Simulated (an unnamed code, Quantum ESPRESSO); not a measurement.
## GaP (001), zinc blende: a film clamped to its substrate

A thin film takes the in-plane lattice of its substrate and is free along the normal. How do the free axis and the stress follow the misfit? The strained cell has c along the film normal; unstrained it is a = 3.8459 Å, b = 3.8459 Å, c = 5.4389 Å, α = 90.00°, β = 90.00°, γ = 90.00°, with 4 atoms.

Calculated with the unnamed code, PBEsol, PAW files of the set soft_1, cutoff 600 eV, Fermi–Dirac smearing 0.02 eV, k-mesh 7×7×5, no spin polarisation, no spin-orbit coupling.

Relaxed positions at 0 %:

```
atom       x       y       z
  Ga  0.0000  0.0000  0.0000
  Ga  0.5000  0.5000  0.5000
   P  0.5000  0.0000  0.7500
   P  0.0000  0.5000  0.2500
```

```
ε∥ (%)   a (Å)   c (Å)  ε⊥ (%)  σ (GPa, tension positive)
    −3  3.7305  5.5805   2.604                      −4.75
    −2  3.7690  5.5332   1.734                      −3.07
    −1  3.8074  5.4855   0.856                      −1.51
     0  3.8459  5.4375  −0.027                      −0.04
     1  3.8844  5.3882  −0.932                       1.32
     3  3.9613  5.2880  −2.775                       3.78
```

**Question.** A film of this kind shows the reflection with d = c/4 at 2θ = 70.502° (Cu Kα1, λ = 1.5406 Å). What are its in-plane strain and stress?

Least squares with y = y0 + y1 ε + y2 ε² (ε in %) gives ε⊥ = −0.031 + (−0.8960) ε + (−0.0062) ε² and σ = −0.04 + (1.420) ε + (−0.049) ε² GPa. The linear terms put the ratio of free to applied strain at −0.896 and the biaxial modulus at 142 GPa.

Bragg's law gives c = 4λ/(2 sin θ) = 5.3386 Å, so ε⊥ = −1.845 %. Solving the quadratic for the root near zero gives ε∥ = 2.00 % and σ = 2.60 GPa. The run was made at +2 % and its stress is 2.59 GPa.

For a cubic crystal strained in (001), ε⊥/ε∥ = −R with R = 2C12/C11, the modulus is C11 + C12 − 2C12²/C11 = C11(1 + R/2 − R²/2), so C11 = 136 GPa and C12 = 61 GPa.

The negative ε² term means that the crystal stiffens in compression and softens in tension.

The same fit over all rows at other levels or in other programs gives the strain ratio = −0.894 with PBEsol (Quantum ESPRESSO, GBRV), −0.895 with PBEsol (Quantum ESPRESSO, PseudoDojo) and −0.900 with LDA (Quantum ESPRESSO, GBRV).

Wall times in the study that this comes from, which may hold more runs than are used here (GaP), on shared hosts:

| program | run | level | atoms | k-mesh | cutoff | hardware | runs | wall time |
| --- | --- | --- | --- | --- | --- | --- | --- | --- |
| unnamed code | cell relaxation | PBEsol | 2 | 9×9×9 | 600 eV | 8 threads of Arm Neoverse V1 | 1 | 2.8 s |
| unnamed code | cell relaxation and bands | PBEsol | 4 | 7×7×5 | 600 eV | 8 threads of Arm Neoverse V1 | 7 | 7.3 to 8.4 s each |

[Logs are printed without paths, hosts, clocks, repeated set-up lines and the standing remarks that a program may print on its own settings, such as how far it seeks lower states.]

[This study's Quantum ESPRESSO runs used version 7.5.]
